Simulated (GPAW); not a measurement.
AlN (honeycomb monolayer), treated twice.

The cell holds 2 atoms: 1 Al and 1 N. Its edges and angles: a = 3.092 Å, b = 3.092 Å, c = 11.400 Å, α = 90.0°, β = 90.0°, γ = 120.0°. Vacuum lies along c.

```xyz
2
Lattice="3.0918 0.0000 0.0000 -1.5459 2.6776 0.0000 0.0000 0.0000 11.4000" Properties=species:S:1:pos:R:3
Al    0.0000    1.7851    5.7000
N     1.5459    0.8925    5.7000
```

The structure was relaxed with LDA. The runs that relaxed it are not among those shown.

The first (GPAW, one-shot HSE06 on LDA, PAW, 12×12×1 mesh, static) moved the gap on the mesh from 3.00 eV to 4.25 eV.

Question: What gap does the second give (GPAW, G0W0 on LDA, PAW, 12×12×1 mesh, 99 bands, screening to 60 eV, full frequency, Hilbert transform)?

5.37 eV, that is +1.13 eV from the first. The hybrid holds a fixed share of exchange, while G0W0 computes the screening of this system.

These stock PAW sets were not made for GW.

In the G0W0 run levels were corrected at 2 k points alone, so a gap called «on the mesh» is the least over those, and an edge elsewhere would be missed.

Wall times in the study that this comes from, which may hold more runs than are used here (GPAW, AlN, 2 atoms, k-mesh 12×12×1, cutoff 600 eV), all on 4 MPI ranks of Arm Neoverse V2, shared host:

| run | level | bands | screening cutoff | frequencies | wall time |
| --- | --- | --- | --- | --- | --- |
| SCF | LDA | – | – | – | 4.6 s |
| states at fixed density | LDA | 224 | – | – | 2.5 min |
| G0W0 | LDA | 99 | 60 eV | full frequency | 2.2 min |
| hybrid levels | HSE06 on LDA | – | – | – | 3.1 s |

Each time is that of one step. Some steps read the files of earlier runs, which need not all be listed here.

[Paths, hosts, dates, memory and timing lines, banners, echoed tables and standing remarks are left out of the program output.]

[Logs are printed without paths, hosts, clocks, repeated set-up lines and the standing remarks that a program may print on its own settings, such as how far it seeks lower states.]

[Runs of the session that timed out or met a known fault of the program may be left out.]

[Hosts, paths, dates, database ids (printed as entryN), source tags and the programs' standing remarks are cut or masked in the printed files.]
